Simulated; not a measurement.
# 1T-BiSCl monolayer in a perpendicular field, part 2 of 2

Aim: how the 1T-BiSCl monolayer screens a field along its normal, and what the field does to its bands. A positive field points along +c.

Plane-wave DFT, PBE-D3(BJ), built-in PAW.

So far. Step 2 (Relaxation): The lattice constant a goes from 4.080 to 4.015 Å.

### 3. Atoms held, field 0

A sawtooth potential applies the field, turning back in the middle of the vacuum. With the dipole correction the typed value is the field outside the slab. The induced dipole is small, so the SCF threshold is tight.

The cell differs from the one that the last finished run ended in (c 36.609 → 21.218 Å).

Contents of input.yaml:

```yaml
crystal:
  lattice:
    - [4.0153371237, 0.0, 0.0]
    - [-2.0076685618, 3.4773839539, 0.0]
    - [0.0, 0.0, 21.2183300338]
  atoms:
    - { symbol: Cl, position: [0.6666666667, 0.3333333333, 0.4241615615] }
    - { symbol: Bi, position: [0.0, 0.0, 0.5078203679] }
    - { symbol: S, position: [0.3333333333, 0.6666666667, 0.5758384385] }
kpoints:
  mp_grid: { grid: [12, 12, 1] }
  band_path:
    path: [[0, 0, 0], [0.5, 0, 0], [0.33333333, 0.33333333, 0], [0, 0, 0]]
    npoints: 16
hamiltonian:
  xc: pbe
  dispersion: d3bj
scf:
  occupations: { method: fermi_dirac, width: 0.02585 }
  convergence: { dr2_threshold: 1.0e-10 }
efield:
  axis: 3
  dipole_correction: true
  ramp_position: 0.97
  ramp_width: 0.06
  amplitude: 0
output:
  dos: { projected: true, e_range: [-6, 5] }
  write_potential: true
  write_density: true
  volumetric_format: npy
  elf: true
```

Command:

```console
$ dft run input.yaml --threads 2 --pin off --max-ram 3072MiB --backend cpu --events-out ev --progress --plain --runs-dir out
```

Numbers of over 12 decimals in the logs are rounded to 6 here.

What it wrote:

```text
[...]
Crystal: 3 atoms, lattice volume = 296.269 Å³
Basis set: ecut = 420 eV, 5807 PW (Γ)
Bands: 18, of which v1, the nominal top of the filled ones, is band 14 counted from 1 (13 counted from 0)
Symmetry: 6 space group operations
[...]
k-points: 19 of 144 (time reversal used)
[...]
SCF iter   1: F=—  HF=-14380.662332 eV  |F-HF|=—  |Δ(HF+E_count)|=         —  Δρ=7.85e-4  dr2=1.38e-2  ethr=1.77e-3  p=0.048 e·Å  D=2.96e-2 V/Å  ΔV_dip=-0.63 eV  dr2_dipole=4.31e-3  V_vac-E_F(+/−)=5.52/6.14 eV  ⟨swp⟩=9.4  Hψ=2262  notcnv=0
efield: sawtooth ramp at fractional position 0.9700 (set: `efield.ramp_position`, or a place that a band, a saddle search or an elastic batch's reference lends), width 0.0600; the density the first Hamiltonian is built on has a dipole p = 0.048 e·Å; the dipole correction subtracts the counter field D = 2.96e-2 V/Å, which shifts the + side's vacuum level by -0.63 eV against the − side's; the planar-averaged density in the ramp window peaks in size at 6.0e-6 e/Å³
[...]
SCF iter   2: F=—  HF=-14380.667367 eV  |F-HF|=—  |Δ(HF+E_count)|=   5.03e-3  Δρ=1.43e-3  dr2=3.12e-2  ethr=4.93e-5  p=0.014 e·Å  D=8.61e-3 V/Å  ΔV_dip=-0.18 eV  dr2_dipole=5.23e-3  V_vac-E_F(+/−)=5.75/5.93 eV  ⟨swp⟩=3.8  Hψ=881  notcnv=0
[...]
SCF iter  10: F=-14380.664169 eV  HF=-14380.664169 eV  |F-HF|=0.00e0  |Δ(HF+E_count)|=  9.28e-11  Δρ=5.18e-8  dr2=1.01e-11  ethr=1.00e-12  p=0.022 e·Å  D=1.35e-2 V/Å  ΔV_dip=-0.29 eV  dr2_dipole=6.05e-15  V_vac-E_F(+/−)=5.73/6.02 eV  ⟨swp⟩=4.2  Hψ=1012  notcnv=0
SCF 1 converged in 10 iterations: F = -14380.664169 eV  dr2 = 1.01e-11
[...]
NSCF: frozen V_eff on 49 k-points
efield: sawtooth ramp at fractional position 0.9700 (kept from the solve that this one continues, or follows in the run), width 0.0600; the density the first Hamiltonian is built on has a dipole p = 0.022 e·Å; the dipole correction subtracts the counter field D = 1.35e-2 V/Å, which shifts the + side's vacuum level by -0.29 eV against the − side's; the planar-averaged density in the ramp window peaks in size at 1.9e-6 e/Å³
WARN: The output density's exchange-correlation potential varies sharply where the density is thin. Do not read a vacuum level from v_tot or v_xc, or from such a field of the output density. On a cell that repeats whose density bears no net charge and no dipole along the vacuum's axis use v_es (v_loc + v_h of the components); under efield.dipole_correction with no amplitude use v_es + v_field, which holds any externa [...]
SCF converged after 10 iterations
Free energy (F): -14380.664169 eV
[...]
Internal energy: -14380.664169 eV  (E = F + TS)
E sigma→0 (E₀):  -14380.664169 eV
Fermi energy:    -2.501716 eV
Dipole field:    D = 0.013532 V/Å  (p = 0.022156 e·Å, saw-weighted, corrected)
Work function:   Φ+ = 5.7307 eV   Φ− = 6.0178 eV
Levels:          The Fermi level and band energies are counted from a zero that moves with the ramp; work functions are not
[...]
--- Band table (eV; the first three rows and the last of 19) ---
  k-point 0: bands = [... 10 lower, -5.2321, -4.3912, -4.3912, -3.7786, -1.5942, -0.0954, -0.0954, 2.7674]
  k-point 1: bands = [... 10 lower, -5.2486, -4.6538, -4.4230, -3.5976, -1.3177, -0.1625, 0.0105, 2.8717]
  k-point 2: bands = [... 10 lower, -5.4993, -4.8193, -4.4988, -3.4906, -0.9063, -0.0194, 0.2665, 3.0871]
  k-point 18: bands = [... 10 lower, -6.6701, -5.0564, -4.6865, -3.7734, 0.3425, 0.7849, 1.2341, 4.5520]
```

It took 5.8 s on 2 threads of Intel Xeon 6975P-C (Granite Rapids), shared host; peak memory 0.55 GiB.

In the SCF lines HF is the Harris–Foulkes energy and dr2 the Hartree energy of the density residual, in eV; the loop may stop once dr2 is under the threshold and the program's other checks hold. Hψ counts applications of the Hamiltonian.

This step gave:

```yaml
dipole_along_the_normal: 0.02216 e·Å
gap_along_the_path: 1.869 eV
smallest_direct_gap_along_the_path: 2.184 eV
step_between_the_vacuum_levels: -0.2871 eV
ionisation_energy_upper_face: 6.692 eV
electron_affinity_upper_face: 4.823 eV
ionisation_energy_lower_face: 6.979 eV
gap_the_smaller_of_path_and_mesh: 1.869 eV
```

Running mean over a fixed 2.5 Å (it still follows the layers) of the planar mean; the ramp of the sawtooth is left out. The electron's electrostatic potential energy less the Fermi level by z:

z (Å), electron's electrostatic potential energy less the Fermi level (eV) and a bar from the least value:
```
      3.0       6.02 ##############################
      3.5       6.02 ##############################
      4.0       6.02 ##############################
      4.5       6.02 ##############################
      5.0       6.02 ##############################
      5.5       6.02 ##############################
      6.0       6.01 ##############################
      6.5       5.96 ##############################
      7.0       5.70 #############################
      7.5       4.58 ###########################
      8.0       2.72 #######################
      8.5       1.10 ###################
      9.0      -0.74 ###############
      9.5      -3.95 ########
     10.0      -6.47 ##
     10.5      -7.08 #
     11.0      -7.57 
     11.5      -7.38 
     12.0      -4.62 #######
     12.5      -1.18 ##############
     13.0       1.21 ###################
     13.5       3.27 ########################
     14.0       4.90 ############################
     14.5       5.55 #############################
     15.0       5.69 #############################
     15.5       5.72 #############################
     16.0       5.73 #############################
     16.5       5.73 #############################
     17.0       5.73 #############################
     17.5       5.73 #############################
     18.0       5.73 #############################
```

The density of states has structure finer than the step of the table below, so its rows give means over 0.2 eV, whole bins alone (the curve runs from -6 to 2.9 eV). Peaks (eV: height): -3.60: 8.36, -2.31: 16.0, -2.17: 35.2, -1.26: 4.34.

Density of states against energy, zero at the Fermi level of the run, which the smearing sets inside the gap; means over each step:

```csv
energy (eV),density of states (states/eV a cell)
-5.2,0
-5.0,0.963
-4.8,2.88
-4.6,1.71
-4.4,2.10
-4.2,2.40
-4.0,2.54
-3.8,3.33
-3.6,4.87
-3.4,3.01
-3.2,2.24
-3.0,2.02
-2.8,1.46
-2.6,2.35
-2.4,5.22
-2.2,10.8
-2.0,1.70
-1.8,0.0584
-1.6,1.28
-1.4,2.51
-1.2,3.41
-1.0,2.00
-0.8,0
-0.6,0
-0.4,0
-0.2,0
0.0,0
0.2,0
0.4,0
0.6,0
0.8,3.4e-4
1.0,0.102
1.2,0.248
1.4,0.320
1.6,0.555
1.8,1.62
2.0,2.41
2.2,1.30
2.4,2.70
2.6,2.47
2.8,2.25
```

Projected DOS per atom over height of the atomic layer and energy from the Fermi level. Layers: Cl Bi S from below.

Ten even steps from '_' (0.00 states/eV) to '@' (3.80 states/eV), each cell a mean:
```
__==..
__--..
__--..
______
______
______
______
______
______
____::
::..==
____..
##__@@
==__--
--____
++....
++::::
--::..
......
....__
______
______
```
Columns: height of the atomic layer (Å) from 9 to 12.2 (not evenly spaced); rows upwards: energy from the Fermi level (eV) from -5.96 to 2.86.

The electronic bands at the labelled points (eV, zero at the Fermi level of the run, which the smearing sets inside the gap):

```csv
point,band 11,band 12,band 13,band 14,band 15,band 16,band 17,band 18
Γ,-2.73,-1.89,-1.89,-1.28,0.91,2.41,2.41,5.27
halfway,-3.24,-2.31,-2.08,-1.13,1.75,3.02,3.04,5.78
M,-3.62,-2.27,-2.23,-1.70,1.88,3.38,3.60,5.50
halfway,-3.71,-2.50,-2.20,-1.39,2.54,3.11,3.68,6.01
K,-4.17,-2.55,-2.18,-1.27,2.84,3.29,3.74,7.05
halfway,-3.09,-2.44,-2.19,-1.05,2.33,2.60,3.28,5.97
Γ,-2.73,-1.89,-1.89,-1.28,0.91,2.41,2.41,5.27
```

The electronic bands as a text plot (rows in eV, shown from -5.0 to 5.3 only):

```
    5.1 |+                                                      +
    4.6 |
    4.2 |
    3.8 |                ++++++++++++++++++++++
    3.3 |           +++++++++++++++   +++++++  ++++++++
    2.9 |      +++++               +++++++++++++++++   +++++
    2.5 |++++++++                 +++            ++++++++++++++++
    2.1 |               ++++++++++                    +++
    1.6 |    +++++++++++                                 +++
    1.2 |  ++                                               +++
    0.8 |++                                                    ++
    0.3 |
   -0.1 |
   -0.5 |
   -0.9 |   ********                             **************
   -1.4 |***        *****        ****************              **
   -1.8 |*******         ********                           *****
   -2.2 |  ****************************************************
   -2.6 |******                   ********************   ********
   -3.1 | **********                               ****** ******
   -3.5 |    ***   *****************           ****    *****
   -3.9 |       ***            **** ***** *****    ******
   -4.4 |          ***             *****************
   -4.8 |             **************************
         Γ                   M           K                      Γ
```

ELF in the ca plane at fractional y = 0.000, with atoms of Bi within 0.2 Å of it. It is the smooth field of the valence electrons, not physical close to the nuclei.

Values, 6 rows by 16 columns, each cell a mean:
```
0.00 0.00 0.00 0.00 0.00 0.00 0.02 0.17 0.36 0.31 0.18 0.03 0.00 0.00 0.00 0.00
0.00 0.00 0.00 0.00 0.00 0.04 0.26 0.27 0.30 0.33 0.38 0.23 0.03 0.00 0.00 0.00
0.00 0.00 0.00 0.00 0.00 0.12 0.57 0.65 0.16 0.32 0.69 0.53 0.11 0.00 0.00 0.00
0.00 0.00 0.00 0.00 0.00 0.10 0.52 0.58 0.16 0.31 0.64 0.47 0.09 0.00 0.00 0.00
0.00 0.00 0.00 0.00 0.00 0.02 0.15 0.19 0.37 0.35 0.27 0.14 0.02 0.00 0.00 0.00
0.00 0.00 0.00 0.00 0.00 0.00 0.01 0.19 0.33 0.29 0.18 0.02 0.00 0.00 0.00 0.00
```
Columns run along c (16.0 Å, from fractional 0.09 to 0.84 of the cell), rows up along a (4.0 Å). Atoms in or near the plane, at fractional coordinates: Bi at (0.51, 0.00).

Electrostatic potential energy in the ca plane at fractional y = 0.000, with atoms of Bi within 0.2 Å of it. With pseudopotentials it is smooth inside the atoms' cores, unlike the true potential.

Ten even steps from '0' (-44 eV) to '9' (3 eV), each cell a mean:
```
99999999999999998610001689999999999999999999
99999999999999999741004789999999999999999999
99999999999999999876557899999999999999999999
99999999999999999988888899999999999999999999
99999999999999999999999889999999999999999999
99999999999999999999999889999999999999999999
99999999999999999998888999999999999999999999
99999999999999999887778899999999999999999999
99999999999999999863136899999999999999999999
99999999999999998720002689999999999999999999
99999999999999998610000589999999999999999999
```
Columns run along c (16.0 Å, from fractional 0.16 to 0.92 of the cell; values clipped at the 3rd and 97th percentile), rows up along a (4.0 Å). Atoms in or near the plane, at fractional coordinates: Bi at (0.51, 0.00).

Valence density in the ca plane at fractional y = 0.000, with atoms of Bi within 0.2 Å of it. It is the smooth field of the valence electrons, not physical close to the nuclei.

Ten steps, logarithmic in the rise over the least value, from '0' (0.0 e/Å³) to '9' (7.6 e/Å³), each cell a mean:
```
00000000000000001369997410000000000000000000
00000000000000011357875311000000000000000000
00000000000000111234543221100000000000000000
00000000000001122222222222100000000000000000
00000000000001233211122332110000000000000000
00000000000001233211122332210000000000000000
00000000000001222211222222110000000000000000
00000000000000112223333221100000000000000000
00000000000000011246664321000000000000000000
00000000000000001368986311000000000000000000
00000000000000002479997420000000000000000000
```
Columns run along c (16.0 Å, from fractional 0.16 to 0.92 of the cell), rows up along a (4.0 Å). Atoms in or near the plane, at fractional coordinates: Bi at (0.51, 0.00).

The gap is 1.87 eV, with the valence edge 6.69 eV and the conduction edge 4.82 eV under the upper vacuum level. Spin-orbit coupling, left out in this run, matters for the bands of elements this heavy.

### 4. Atoms held, field 0.1 V/Å

input.yaml, as its differences from that of step 3:

```diff
@@ -25,5 +25,4 @@
   ramp_width: 0.06
-  amplitude: 0
+  amplitude: 0.1
 output:
-  dos: { projected: true, e_range: [-6, 5] }
   write_potential: true
@@ -31,2 +30 @@
   volumetric_format: npy
-  elf: true
```

What it wrote:

```text
[...]
Crystal: 3 atoms, lattice volume = 296.269 Å³
Basis set: ecut = 420 eV, 5807 PW (Γ)
Bands: 18, of which v1, the nominal top of the filled ones, is band 14 counted from 1 (13 counted from 0)
Symmetry: 6 space group operations
[...]
k-points: 19 of 144 (time reversal used)
[...]
--- Band table (eV; the first three rows and the last of 19) ---
  k-point 0: bands = [... 10 lower, -5.2381, -4.3748, -4.3748, -3.7524, -1.5867, -0.0834, -0.0834, 2.7771]
  k-point 1: bands = [... 10 lower, -5.2543, -4.6373, -4.4080, -3.5760, -1.3091, -0.1505, 0.0225, 2.8872]
  k-point 2: bands = [... 10 lower, -5.5011, -4.8078, -4.4867, -3.4734, -0.8960, -0.0072, 0.2785, 3.1302]
  k-point 18: bands = [... 10 lower, -6.6680, -5.0572, -4.6729, -3.7652, 0.3559, 0.7976, 1.2455, 4.5893]
[key lines of the parts left out:]
SCF converged after 12 iterations
Free energy (F): -14380.668189 eV
Fermi energy:    -2.489510 eV
Dipole field:    D = 0.035570 V/Å  (p = 0.058237 e·Å, saw-weighted, corrected)
```

Elapsed: 5.8 s, on 2 threads; peak memory 0.53 GiB; 11 s of CPU time.

The dipole is 0.0582 e·Å, 0.0361 e·Å from its value without field, and the gap 1.860 eV.

### 5. Atoms held, field -0.1 V/Å

input.yaml, as its differences from that of step 4:

```diff
@@ -25,3 +25,3 @@
   ramp_width: 0.06
-  amplitude: 0.1
+  amplitude: -0.1
 output:
```

What it wrote:

```text
[...]
Crystal: 3 atoms, lattice volume = 296.269 Å³
Basis set: ecut = 420 eV, 5807 PW (Γ)
Bands: 18, of which v1, the nominal top of the filled ones, is band 14 counted from 1 (13 counted from 0)
Symmetry: 6 space group operations
[...]
k-points: 19 of 144 (time reversal used)
[...]
--- Band table (eV; the first three rows and the last of 19) ---
  k-point 0: bands = [... 10 lower, -5.2270, -4.4082, -4.4082, -3.8055, -1.6025, -0.1082, -0.1082, 2.5088]
  k-point 1: bands = [... 10 lower, -5.2438, -4.6708, -4.4386, -3.6198, -1.3271, -0.1754, -0.0022, 2.6042]
  k-point 2: bands = [... 10 lower, -5.4985, -4.8314, -4.5114, -3.5085, -0.9175, -0.0325, 0.2537, 2.8381]
  k-point 18: bands = [... 10 lower, -6.6731, -5.0563, -4.7006, -3.7822, 0.3284, 0.7713, 1.2220, 4.5079]
[key lines of the parts left out:]
SCF converged after 12 iterations
Free energy (F): -14380.663759 eV
Fermi energy:    -2.514556 eV
Dipole field:    D = -0.008523 V/Å  (p = -0.013954 e·Å, saw-weighted, corrected)
```

It took 5.9 s on 2 threads; peak memory 0.52 GiB.

The dipole is -0.0140 e·Å, -0.0361 e·Å from its value without field, and the gap 1.878 eV.

### 6. Response, atoms held

This step: plane-wave DFT, PBE-D3(BJ), built-in PAW; response to a field along the normal, atoms held.

The dipoles give the slope, and the difference of two potentials shows where the field is screened.

Numbers from this step:

- equivalent conductor thickness p/(ε₀AE): 4.678 Å
- distance between the outer atoms: 3.218 Å

The dipole of the cell by applied field:

```csv
applied field (V/Å),dipole of the cell (e·Å)
-0.1000,-0.0140
0.0000,0.0222
0.1000,0.0582
```

Local field over the applied field, running mean. From the potentials at -0.1 and 0.1 V/Å; running mean over 2.5 Å. Local field over applied field against z:

```csv
z (Å),local field over applied field
4.13,1.000
4.57,1.000
5.01,0.999
5.45,0.997
5.89,0.990
6.34,0.971
6.78,0.926
7.22,0.838
7.66,0.712
8.10,0.569
8.55,0.423
8.99,0.292
9.43,0.193
9.87,0.131
10.31,0.0928
10.90,0.0722
11.35,0.0805
11.79,0.119
12.23,0.207
12.67,0.344
13.11,0.501
13.56,0.655
14.00,0.793
14.44,0.896
14.88,0.955
15.32,0.982
15.77,0.993
16.21,0.998
16.65,0.999
17.09,1.000
```

Electrons, planar mean, per unit field. Table of induced electron density by z:

z (Å), induced electron density (e/Å³ per V/Å) and a bar from the least value:
```
      4.5    0.00000 ###############
      5.0    0.00000 ###############
      5.5    0.00001 ###############
      6.0    0.00005 ################
      6.5    0.00018 ################
      7.0    0.00057 ##################
      7.5    0.00158 #######################
      8.0    0.00316 ##############################
      8.5    0.00271 ############################
      9.0    0.00106 ####################
      9.5    0.00046 ##################
     10.0   -0.00002 ###############
     10.5    0.00029 #################
     11.0    0.00085 ###################
     11.5   -0.00023 ##############
     12.0   -0.00107 ##########
     12.5   -0.00171 #######
     13.0   -0.00332 
     13.5   -0.00266 ###
     14.0   -0.00124 ##########
     14.5   -0.00047 #############
     15.0   -0.00016 ###############
     15.5   -0.00005 ###############
     16.0   -0.00002 ###############
     16.5    0.00000 ###############
     17.0    0.00000 ###############
```

The smaller of the gaps on the path and on the k-mesh, counted as 0 under 0.03 eV. The gap by applied field:

```csv
applied field (V/Å),gap (eV)
-0.1000,1.88
0.0000,1.87
0.1000,1.86
```

By hand: between -0.1 and 0.1 V/Å the dipole changes by 0.07219 e·Å, a slope of 0.3610 e·Å²/V. A perfect conductor of thickness t has p = ε₀AEt, so t = 180.95 × 0.3610 / 13.963 = 4.68 Å (e/ε₀ = 180.95 V·Å, A in Å²).

The induced dipole is that of a conductor 4.68 Å thick.

### 7. Results

```
gap without field                          : 1.87 eV
ionisation energy, upper face              : 6.69 eV
electron affinity, upper face              : 4.82 eV
step between the vacuum levels             : -0.287 eV
equivalent conductor thickness, atoms held : 4.68 Å
```

The induced dipole equals that of a perfect conductor 4.68 Å thick, while the outer atoms lie 3.22 Å apart; an out-of-plane ε follows only once a thickness t is chosen, by 1 − 1/ε = 4.68 Å / t. The two faces differ: the vacuum level above lies 0.29 eV lower than the one below. The gap stays within 0.01 eV of 1.87 eV over the fields run, up to 0.1 V/Å in size. Semilocal functionals give gaps that are too small, and excitons are not included. Spin-orbit coupling is left out, which matters for the bands of elements this heavy.

[Logs are printed without paths, hosts, clocks, repeated set-up lines and the standing remarks that a program may print on its own settings, such as how far it seeks lower states.]

[Hosts, paths, dates, database ids (printed as entryN), source tags and the programs' standing remarks are cut or masked in the printed files.]

[Maps of the electrostatic potential energy from the program leave out the sawtooth potential of an applied field or a dipole correction, so their vacuum need not be flat; planar profiles and work functions include it.]
